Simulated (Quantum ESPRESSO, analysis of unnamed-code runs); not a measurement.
Entries from a set of simulations; values are calculated unless marked as measured.

**Vibrations at Al_Si in Si (Fd-3m) from displaced atoms (Quantum ESPRESSO)**

The cell holds 64 atoms: 63 Si and 1 Al. Its edges and angles: a = 10.936 Å, b = 10.936 Å, c = 10.936 Å, α = 90.0°, β = 90.0°, γ = 90.0°. It derives from Si. Nearest the centre at fractional (0.500, 0.500, 0.500): Al57 at 0.01 Å, Si38 at 2.41 Å, Si16 at 2.42 Å, Si61 at 2.42 Å, Si23 at 2.42 Å, Si59 at 3.88 Å, Si44 at 3.88 Å, Si34 at 3.88 Å. The cell carries charge −1.

| Property | Result |
| --- | --- |
| method | Quantum ESPRESSO plane-wave DFT, PBE, GBRV 1.5 PBE potentials; relaxation of all atoms of a defect supercell at fixed charge in a uniform background (and 2 further levels or steps) |
| program | Quantum ESPRESSO 7.5 and analysis of the unnamed code runs 0.2.0 |
| settings of one run | cutoff 612.256 eV, 136 bands, potential files Al: al_pbe_v1.uspp.F.UPF, Si: si_pbe_v1.uspp.F.UPF, valence Al: 3.0, Si: 4.0 e, potential kinds Al: us, Si: us |
| cost | 31 runs, 32 min in all on 4 MPI ranks of Arm Neoverse V2, shared host (the runs of this entry) |
| notes | The cell carries charge −1 in a uniform background. The program’s warnings: negative rho. Limits: harmonic modes at zero temperature, one cell at the zone centre, and PBE’s own bond lengths, which move frequencies by a few per cent; hydrogen in a bridge or a short hydrogen bond is strongly anharmonic, and modes on the outer displaced atoms depend on the cut. |
| atoms displaced | 5 |
| highest modes | 447 (3 modes), 357 (6 modes), 343 (3 modes) cm⁻¹ |
| highest mode lies on | Al57 and 4 Si, share 1.00 |

The highest mode lies at 447 cm⁻¹, with a share of 1.00 on Al57 and 4 Si. In the relaxed cell the nearest neighbours of Al57 are Si61 at 2.42 Å, Si38 at 2.42 Å and Si23 at 2.42 Å.

[Hosts, paths, dates, database ids (printed as entryN), source tags and the programs' standing remarks are cut or masked in the printed files.]
